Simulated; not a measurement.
# SnI2 (1T monolayer): band gap by G0W0 on PBE, part 2 of 2

How far does one-shot GW move the PBE gap of SnI2 (1T monolayer)?

PBE, then G0W0 on it, plane waves, PAW. Known limits of the many-body steps: finite bands, screening cutoff and k mesh; no spin-orbit coupling in G0W0; screening cutoff under 40 eV in some runs.

So far. Step 2 (Relaxation): The program's warnings for this run: band table not solved further. Step 3 (Bands along the symmetry lines): Over mesh and path the gap is 2.046 eV, from k = (0.133, 0.133, 0.000) to k = Γ. The least direct gap found is 2.433 eV, at k = (0.050, 0.000, 0.000). On the 6×6×1 mesh alone the same run gives 2.075 eV, so that mesh misses an edge of PBE: 2.075 − 2.046 = +0.029 eV. The program's warnings for this run: xc potential rough in thin density.

In doubt: masses and optical values from hybrid runs of this build are listed as unsure (in some of the runs), which bears on the screening that GW takes from such a start.

### 4. G0W0 on the 6×6×1 mesh

G0W0 replaces the xc potential by a self-energy built once from the orbitals of the start. Levels are corrected in the window of bands that the input names, at points of the mesh.

This step: G0W0 on PBE, plane waves, PAW.

Contents of input.yaml:

```yaml
crystal:
  lattice:
    - [4.575192308, 0.0, 0.0]
    - [-2.287596154, 3.962232766, 0.0]
    - [0.0, 0.0, 30.6]
  atoms:
    - { symbol: Sn, position: [0.0, 0.0, 0.5] }
    - { symbol: I, position: [0.3333333333, 0.6666666667, 0.5603230293] }
    - { symbol: I, position: [0.6666666667, 0.3333333333, 0.4396769707] }
  periodic: [true, true, false]
kpoints:
  mp_grid: { grid: [6, 6, 1] }
hamiltonian:
  xc: pbe
scf:
  occupations: { method: fixed }
  convergence: { dr2_threshold: 1.0e-10 }
gw:
  n_empty_bands: 1453
  ecut_chi: 110.0
  qp_bands: [v2, c2]
  qp_kpoints: band_edges
  screening: { model: contour_deformation }
```

Run with:

```
$ dft run input.yaml --threads 3 --pin off --max-ram 92160MiB --backend cuda --events-out ev --progress --plain --runs-dir out --devices 1 --max-vram 13GiB
```

Numbers of over 12 decimals in the logs are rounded to 6 here.

Log:

```text
GPUs: using 1 of 1 available (devices: 1).
[...]
GPU FFT provider: cuFFT
GPU libraries: cuBLAS 13.8.2, cuFFT 12.4.0, cuSOLVER 12.3.4
Crystal: 3 atoms, lattice volume = 554.716 Å³
Basis set: ecut = 420 eV, 10873 PW (Γ)
Bands: 29, of which v1, the nominal top of the filled ones, is band 24 counted from 1 (23 counted from 0)
Symmetry: 12 space group operations
[...]
k-points: 7 of 36
[...]
GPU buffer pool allocated for 221184 grid points (all kernels)
[...]
SCF iter   1: F=—  HF=-21051.623988 eV  |F-HF|=—  |Δ(HF+E_count)|=         —  Δρ=5.90e-4  dr2=7.67e-3  ethr=1.77e-3  ⟨swp⟩=6.1  Hψ=872  notcnv=0  defer=17
[...]
SCF iter   9: F=-21051.620100 eV  HF=-21051.620100 eV  |F-HF|=5.31e-10  |Δ(HF+E_count)|=   1.21e-9  Δρ=1.28e-7  dr2=6.30e-11  ethr=1.00e-12  ⟨swp⟩=19.7  Hψ=1409  notcnv=0
SCF 1 converged in 9 iterations: F = -21051.620100 eV  dr2 = 6.30e-11
[...]
the band table was solved once the SCF had ended and its energy, with any forces and stress, was formed, with the checks that follow a solve (1227 applications of the Hamiltonian). They found nothing against the state; the energy, forces and stress were not computed again (output.eigenvalues in the input reference)
[...]
G₀W₀ screening: q 1/7
[... further progress lines ...]
SCF converged after 9 iterations
Free energy (F): -21051.620100 eV
[...]
Internal energy: -21051.620100 eV  (E = F + TS)
E sigma→0 (E₀):  -21051.620100 eV
Fermi energy:    -6.032538 eV
[...]
--- Band table (eV; the first three rows and the last of 7) ---
  k-point 0: bands = [... 20 lower, -7.1555, -6.9794, -6.9794, -6.3961, -3.9577, -3.0902, -3.0902, -0.5991, ... 1 higher]
  k-point 1: bands = [... 20 lower, -7.4838, -7.2935, -6.9290, -6.0361, -3.4743, -2.9083, -2.8472, -0.3424, ... 1 higher]
  k-point 2: bands = [... 20 lower, -7.8855, -7.2262, -7.0176, -6.3367, -3.2226, -2.5089, -2.2477, -0.5200, ... 1 higher]
  k-point 6: bands = [... 20 lower, -8.5320, -7.2834, -7.2834, -6.1169, -2.4819, -2.4819, -1.9945, 0.7858, ... 1 higher]
--- G₀W₀: contour deformation, 6 samples at zero and on the imaginary axis and 2 off it, 36 q-points, 1453 empty bands' worth ---
  eigenvalues of the whole cell's RPA ε∞ on this k-mesh (on a slab, of 1 + 4πα/V) = 1.1764, 2.2703, 2.2703; static W/v taken at q = 0 is 0.619954
  gw.qp_kpoints: band_edges: 7 of 7 stored k-points solved, in 1 pass; an edge of the gap read off the rows below is read off those points alone
    ik  band        ε_KS         Σx   Σc(E_QP)       V_xc       Z   E_QP_lin       E_QP  E_QP is
     0    23     -6.9794   -17.1636     1.7360   -14.3992  0.7270    -8.0449    -8.0078  root
     0    24     -6.3961   -15.8794     0.8741   -14.0312  0.7483    -7.3974    -7.3701  root
     0    25     -3.9577    -7.1254    -3.1911   -10.7299  0.7780    -3.5409    -3.5443  root
     0    26     -3.0902    -8.1136    -3.3516   -11.9465  0.7616    -2.6037    -2.6090  root
     1    23     -6.9290   -17.2199     1.7432   -14.4501  0.7265    -7.9926    -7.9557  root
     1    24     -6.0361   -16.6354     0.8674   -14.8158  0.7482    -7.0126    -6.9883  root
     1    25     -3.4743    -7.5644    -3.2400   -11.2451  0.7716    -3.0294    -3.0336  root
     1    26     -2.9083    -8.2472    -3.3356   -12.0600  0.7619    -2.4256    -2.4311  root
     2    23     -7.0176   -17.1173     1.7811   -14.3030  0.7248    -8.0892    -8.0507  root
     2    24     -6.3367   -16.0246     0.9678   -14.0800  0.7441    -7.3419    -7.3135  root
     2    25     -3.2226    -7.7874    -3.2395   -11.4773  0.7695    -2.7678    -2.7723  root
     2    26     -2.5089    -8.7092    -3.4708   -12.7009  0.7527    -1.9810    -1.9880  root
     3    23     -7.0772   -17.0604     1.8050   -14.2186  0.7238    -8.1534    -8.1139  root
     3    24     -6.6026   -15.8380     1.1210   -13.7134  0.7394    -7.6382    -7.6063  root
     3    25     -3.1533    -7.7419    -3.2497   -11.4446  0.7685    -2.6958    -2.7004  root
     3    26     -2.4073    -8.7268    -3.4782   -12.7323  0.7519    -1.8728    -1.8801  root
     4    23     -7.1040   -16.8899     1.8387   -14.0046  0.7224    -8.1917    -8.1506  root
     4    24     -6.0325   -16.6435     0.8949   -14.7925  0.7471    -7.0136    -6.9888  root
     4    25     -3.0001    -8.0517    -3.3572   -11.8887  0.7628    -2.5149    -2.5203  root
     4    26     -2.7388    -8.3213    -3.3275   -12.1339  0.7625    -2.2480    -2.2537  root
     5    23     -7.1454   -16.8877     1.8516   -13.9839  0.7219    -8.2394    -8.1976  root
     5    24     -6.2160   -16.4125     0.9990   -14.4378  0.7442    -7.2194    -7.1917  root
     5    25     -2.7388    -8.3083    -3.3745   -12.1750  0.7602    -2.2406    -2.2466  root
     5    26     -2.5308    -8.3243    -3.4056   -12.2373  0.7575    -2.0170    -2.0235  root
     6    23     -7.2834   -16.7293     1.9050   -13.7692  0.7189    -8.3826    -8.3385  root
     6    24     -6.1169   -16.4595     0.9644   -14.5252  0.7453    -7.1135    -7.0868  root
     6    25     -2.4819    -8.3505    -3.4099   -12.2721  0.7575    -1.9635    -1.9703  root
     6    26     -2.4819    -8.3505    -3.4099   -12.2721  0.7575    -1.9635    -1.9703  root
```

Run time: 2 min. Hardware: 1 × NVIDIA H100 80GB HBM3 (shared by 6 runs) with 3 threads of AMD EPYC 7R13 (Zen 3), shared host; peak memory 5.6 GiB; 3.1 min of CPU time.

This step gave:

| Property | Result |
| --- | --- |
| bands summed | 1477 |
| plane waves in the screening matrix | 1433 |
| q-points in the mesh | 36 |
| G0W0 gap over the corrected points | 3.444 eV |
| k of the valence top | 0, 0.1667, 0 |
| k of the conduction bottom | 0, 0, 0 |
| starting gap on the mesh | 2.075 eV |
| Z at the valence top | 0.7482 |
| Z at the conduction bottom | 0.7780 |
| least direct G0W0 gap over the corrected points | 3.826 eV |

Over all 7 irreducible mesh points the G0W0 gap is 3.444 eV, from k = (0.000, 0.167, 0.000) to k = Γ. The PBE gap of this run on the mesh is 2.075 eV. Other states bound it: the two that bound the G0W0 gap lie 2.078 eV apart in PBE, so state for state the correction is 3.444 − 2.078 = +1.366 eV, while gap against gap it is 3.444 − 2.075 = +1.369 eV.

Labels follow the order of the start: v1 is the top filled band, c1 the lowest empty one; levels that stay degenerate share a row, the window can cut a multiplet, doubted levels are not marked in this list, bands outside the window were not corrected, and the list may be a part of the corrected levels. The levels before and after the correction (eV, zero at the valence-band top of each column):

|  | conduction bottom | valence top |
| --- | --- | --- |
| Kohn-Sham | 2.07 | 0.00 |
| G0W0 | 3.44 | 0.00 |

```csv
,level,occupation,energy (eV)
Kohn-Sham,Γ v2,2,-0.947
Kohn-Sham,Γ v1,2,-0.364
Kohn-Sham,Γ c1,0,2.075
Kohn-Sham,Γ c2,0,2.942
Kohn-Sham,(0 0.167 0) v2,2,-0.896
Kohn-Sham,(0 0.167 0) v1,2,-0.004
Kohn-Sham,(0 0.167 0) c1,0,2.558
Kohn-Sham,(0 0.167 0) c2,0,3.124
G0W0,Γ v2,2,-1.020
G0W0,Γ v1,2,-0.382
G0W0,Γ c1,0,3.444
G0W0,Γ c2,0,4.379
G0W0,(0 0.167 0) v2,2,-0.967
G0W0,(0 0.167 0) v1,2,0.000
G0W0,(0 0.167 0) c1,0,3.955
G0W0,(0 0.167 0) c2,0,4.557
```

The parts of the quasiparticle energy for the two states that bound the G0W0 gap, in eV on the run's own scale (QP = start + Σx + Σc − Vxc, with Σc at the quasiparticle energy):

| edge | k | band | start | Σx | Σc | Vxc | Z | QP |
| --- | --- | --- | --- | --- | --- | --- | --- | --- |
| valence top | (0.000, 0.167, 0.000) | 24 | −6.036 | −16.635 | 0.867 | −14.816 | 0.748 | −6.988 |
| conduction bottom | Γ | 25 | −3.958 | −7.125 | −3.191 | −10.730 | 0.778 | −3.544 |

### 5. Spin-orbit coupling

This run has two-component orbitals with spin-orbit coupling.

This step: DFT, PBE with spin-orbit coupling, plane waves, PAW.

input.yaml, the sections that differ from step 4:

```yaml
kpoints:
  mp_grid: { grid: [6, 6, 1] }
  band_path:
    path:
      - [0, 0, 0]
      - [0.5, 0, 0]
      - [0.3333333333333, 0.3333333333333, 0]
      - [0, 0, 0]
    npoints: 10
scf:
  occupations: { method: fixed }
  n_extra_bands: 10
magnetization:
  noncollinear: true
  spin_orbit: true
output:
  eigenvalues: true
  forces: true
  stress: true
# crystal, hamiltonian: as in step 4
# gw: removed
```

Log:

```text
[...]
GPUs: using 1 of 1 available (devices: 1).
[...]
non-collinear run that drives no moment, with spin-orbit: no starting moment large enough to seed its density (crystal.atoms[].spin), no starting occupations that ask for one, no magnetisation constraint and no magnetic field, so the semilocal B_xc is pinned to zero
[...]
GPU FFT provider: cuFFT
GPU libraries: cuBLAS 13.8.2, cuFFT 12.4.0, cuSOLVER 12.3.4
Crystal: 3 atoms, lattice volume = 554.716 Å³
Basis set: ecut = 420 eV, 10873 PW (Γ), exchange–correlation on 64×64×432 points (8 copies of the dense FFT grid, shifted against one another)
Bands: 58, of which v1, the nominal top of the filled ones, is band 48 counted from 1 (47 counted from 0)
Symmetry: 12 space group operations + 12 with time reversal
[...]
k-points: 7 of 36
Projection manifold: j_resolved (fully-relativistic pseudo-atomic orbitals)
[...]
GPU buffer pool allocated for 221184 grid points (all kernels)
[...]
SCF iter   1: F=—  HF=-21059.989107 eV  |F-HF|=—  |Δ(HF+E_count)|=         —  Δρ=6.37e-3  dr2=6.37e-1  dr2_m=0.00e0 (ungated)  ethr=1.37e-3  |M|=0.00e0 ∫|m|=0.00e0 μB  |m|>n=0.0e0 m-floor=0.0e0 τ_xc=0.0e0  β_m=0.30  ⟨swp⟩=1.4  Hψ=1075  notcnv=0  defer=42
[...]
spin=Noncollinear: Resta preconditioning applied to the charge; magnetization (m_x, m_y, m_z) channels mix plain (no charge-response kernel on spin).
SCF iter   2: F=—  HF=-21059.848827 eV  |F-HF|=—  |Δ(HF+E_count)|=   1.40e-1  Δρ=3.65e-3  dr2=1.16e-1  dr2_m=0.00e0 (ungated)  ethr=1.33e-3  |M|=0.00e0 ∫|m|=0.00e0 μB  |m|>n=0.0e0 m-floor=0.0e0 τ_xc=0.0e0  β_m=0.40  ⟨swp⟩=3.1  Hψ=242  notcnv=0  defer=42
[...]
SCF iter   8: F=-21059.840143 eV  HF=-21059.840143 eV  |F-HF|=1.88e-8  |Δ(HF+E_count)|=   1.36e-8  Δρ=1.20e-6  dr2=2.79e-8  dr2_m=0.00e0 (ungated)  ethr=2.08e-10  |M|=0.00e0 ∫|m|=0.00e0 μB  |m|>n=0.0e0 m-floor=0.0e0 τ_xc=0.0e0  ⟨swp⟩=29.9  Hψ=1643  notcnv=0
SCF 1 converged in 8 iterations: F = -21059.840143 eV  dr2 = 2.79e-8
[...]
SCF converged after 8 iterations
Magnetization: |M| = 0.0000 μB,  M = (+0.0000, +0.0000, +0.0000) μB
Absolute magnetization: 0.0000 μB (∫|m|)
  site 0: m = (+0.0000, +0.0000, +0.0000) μB, |m| = 0.0000 μB  (R = 1.33 Å)
  site 1: m = (+0.0000, +0.0000, +0.0000) μB, |m| = 0.0000 μB  (R = 1.33 Å)
  site 2: m = (+0.0000, +0.0000, +0.0000) μB, |m| = 0.0000 μB  (R = 1.33 Å)
Free energy (F): -21059.840143 eV
[...]
Internal energy: -21059.840143 eV  (E = F + TS)
E sigma→0 (E₀):  -21059.840143 eV
Fermi energy:    -5.933829 eV
[...]
--- Forces (eV/Å), atoms counted from 1 ---
  atom   1  Sn    -0.00000000     0.00000000     0.00000000
  atom   2  I     -0.00000000    -0.00000000     0.01614223
  atom   3  I     -0.00000000     0.00000000    -0.01614223
  max |Σ_I F_I| component: 3.47e-18 eV/Å
--- 2D stress c σ (N/m, compression-positive) ---
        0.036325       0.000000       0.000000
        0.000000       0.036325       0.000000
        0.000000       0.000000       0.000000
  P = ½ c Tr σ = 0.0363 N/m
--- Band table (eV; the first three rows and the last of 7) ---
  k-point 0: bands = [... 44 lower, -6.6432, -6.6432, -6.2344, -6.2344, -4.0320, -4.0320, -3.2291, -3.2291, ... 6 higher]
  k-point 1: bands = [... 44 lower, -6.7836, -6.7836, -5.9338, -5.9338, -3.5483, -3.5483, -2.9136, -2.9136, ... 6 higher]
  k-point 2: bands = [... 44 lower, -6.8048, -6.8048, -6.2110, -6.2110, -3.2726, -3.2726, -2.4611, -2.4611, ... 6 higher]
  k-point 6: bands = [... 44 lower, -7.1776, -7.1776, -6.0544, -6.0544, -2.5591, -2.5591, -2.3922, -2.3922, ... 6 higher]
```

The job ended after 12 s (1 × NVIDIA H100 80GB HBM3 (shared by 6 runs) with 3 threads; peak memory 1.8 GiB).

This step gave:

```
filled bands                    : 48
gap                             : 1.889 eV
valence top at                  : k = (0.100, 0.100, 0.000)
conduction bottom at            : Γ
least direct gap                : 2.202 eV
cell height                     : 30.60 Å
thickness between outer atoms   : 3.692 Å
ionisation potential (top face) : 5.921 eV
electron affinity (top face)    : 4.032 eV
```

Over mesh and path the gap is 1.889 eV, from k = (0.100, 0.100, 0.000) to k = Γ. The least direct gap found is 2.202 eV, at k = Γ. On the 6×6×1 mesh alone the same run gives 1.902 eV, so that mesh misses an edge of PBE+SOC: 1.902 − 1.889 = +0.013 eV. PBE+SOC against PBE: 1.889 − 2.046 = −0.157 eV. Mesh, set of files and cutoff are the same, but the valence top lies at another k point, so this need not be the shift of one pair of states.

### 6. Side by side

Each gap is the least one over the points named; times are wall times on shared hosts, not benchmarks. A G0W0 time includes the run's own self-consistent start. Rows marked * are further runs, not shown as steps, whose inputs differ from the G0W0 step on the same start in the columns given; solver thresholds can differ too.

| level | mesh | files, cutoff | bands summed, screening | points | gap (eV) | valence top | conduction bottom | least direct gap (eV) | time |
| --- | --- | --- | --- | --- | --- | --- | --- | --- | --- |
| PBE | 6×6×1 | soft_2 PAW, 420 eV | - | mesh and path | 2.046 | (0.133, 0.133, 0.000) | Γ | 2.433 | 7.3 s |
| PBE+SOC | 6×6×1 | soft_2 PAW, 420 eV | - | mesh and path | 1.889 | (0.100, 0.100, 0.000) | Γ | 2.202 | 12 s |
| G0W0@PBE* | 6×6×1 | soft_2 PAW, 420 eV | 262, 33 eV | all 7 irreducible mesh points | 3.179 | (0.000, 0.167, 0.000) | Γ | 3.612 | 28 s |
| G0W0@PBE* | 6×6×1 | soft_2 PAW, 420 eV | 699, 66 eV | all 7 irreducible mesh points | 3.348 | (0.000, 0.167, 0.000) | Γ | 3.751 | 62 s |
| G0W0@PBE | 6×6×1 | soft_2 PAW, 420 eV | 1477, 110 eV | all 7 irreducible mesh points | 3.444 | (0.000, 0.167, 0.000) | Γ | 3.826 | 2 min |
| G0W0@PBE* | 6×6×1 | soft_2 PAW, 420 eV | 2693, 165 eV | all 7 irreducible mesh points | 3.493 | (0.167, 0.167, 0.000) | Γ | 3.867 | 5.6 min |
| G0W0@PBE* | 9×9×1 | soft_2 PAW, 420 eV | 699, 66 eV | all 12 irreducible mesh points | 3.322 | (0.111, 0.111, 0.000) | Γ | 3.761 | 2.7 min |
| G0W0@PBE* | 3×3×1 | soft_2 PAW, 420 eV | 699, 66 eV | all 3 irreducible mesh points | 3.376 | (0.333, 0.333, 0.000) | Γ | 3.689 | 16 s |

### 7. Summary of results

| Quantity | Value |
| --- | --- |
| PBE gap over mesh and path | 2.046 eV, from k = (0.133, 0.133, 0.000) to k = Γ |
| G0W0@PBE gap over all 7 irreducible mesh points | 3.444 eV, from k = (0.000, 0.167, 0.000) to k = Γ |
| PBE+SOC gap over mesh and path | 1.889 eV |
| GW settings | 6×6×1 mesh, 1453 empty bands, screening to 110 eV |
| known limits | finite bands, screening cutoff and k mesh; no spin-orbit coupling in G0W0; screening cutoff under 40 eV in some runs |

**Reading.** Over all 7 irreducible mesh points the G0W0 gap is 3.444 eV, from k = (0.000, 0.167, 0.000) to k = Γ. The PBE gap of this run on the mesh is 2.075 eV. Other states bound it: the two that bound the G0W0 gap lie 2.078 eV apart in PBE, so state for state the correction is 3.444 − 2.078 = +1.366 eV, while gap against gap it is 3.444 − 2.075 = +1.369 eV. The valence state moves by −6.988 − (−6.036) = −0.952 eV and the conduction state by −3.544 − (−3.958) = +0.414 eV, on the run's own scale; with 262 bands the edge states move by −0.343 and +0.757 eV, so the split between the edges depends on the bands and cutoff. Over mesh and path, PBE puts the valence top at k = (0.133, 0.133, 0.000), where no G0W0 correction was computed. The G0W0 gap over the whole zone is therefore not known from this run; at its settings it can only be equal to or under the 3.444 eV found, and no correction is carried over from another point. For the start itself the gap is 2.046 eV over mesh and path and 2.075 eV on the mesh of the G0W0 run. From 262 bands and 33 eV to 2693 bands and 165 eV the gap moves by 3.493 − 3.179 = +0.314 eV (rung by rung 3.179, 3.348, 3.444, 3.493 eV); bands and screening cutoff rise together, so their parts are not told apart. The states that bound the gap change along the series, so no limit is drawn and it is not known. With the 9×9×1 mesh in place of the 6×6×1 mesh and all else as in the G0W0@PBE row with 699 bands, the gap differs by 3.322 − 3.348 = −0.026 eV, and that of the start by 2.047 − 2.075 = −0.028 eV; an edge lies at another k point, so this need not be the shift of one pair of states. With the 3×3×1 mesh in place of the 6×6×1 mesh and all else as in the G0W0@PBE row with 699 bands, the gap differs by 3.376 − 3.348 = +0.028 eV, and that of the start by 2.157 − 2.075 = +0.082 eV; an edge lies at another k point, so this need not be the shift of one pair of states. G0W0 on other starts in this series, not shown as steps and not all at these settings: 3.716 eV on HSE06 (6×6×1, soft_2 PAW, 699 bands, 66 eV). PBE+SOC against PBE: 1.889 − 2.046 = −0.157 eV. Mesh, set of files and cutoff are the same, but the valence top lies at another k point, so this need not be the shift of one pair of states. What spin-orbit coupling does to the G0W0 levels was not computed, so no sum with the G0W0 gap is formed. For the further run with 699 bands on the 6×6×1 mesh, the program warns: eigensolver not converged. For the further run with 2693 bands on the 6×6×1 mesh, the program warns: subspace factor gpu capped. For the further run with 699 bands on the 9×9×1 mesh, the program warns: eigensolver not converged. For the further run with 699 bands on the 3×3×1 mesh, the program warns: eigensolver not converged. The G0W0 runs are scalar-relativistic. G0W0 is shown with one set of atomic data (soft_2 PAW), so the error from the files is not known here. A screening cutoff under 40 eV is crude: G0W0@PBE with 262 bands at 33 eV.

[Paths, hosts, dates, memory and timing lines, banners, echoed tables and standing remarks are left out of the program output.]

[Logs are printed without paths, hosts, clocks, repeated set-up lines and the standing remarks that a program may print on its own settings, such as how far it seeks lower states.]

[Runs of the session that timed out or met a known fault of the program may be left out.]

[Cells called generated may have been cut or substituted from an entry of the Crystallography Open Database or the Materials Project.]

[Hosts, paths, dates, database ids (printed as entryN), source tags and the programs' standing remarks are cut or masked in the printed files.]
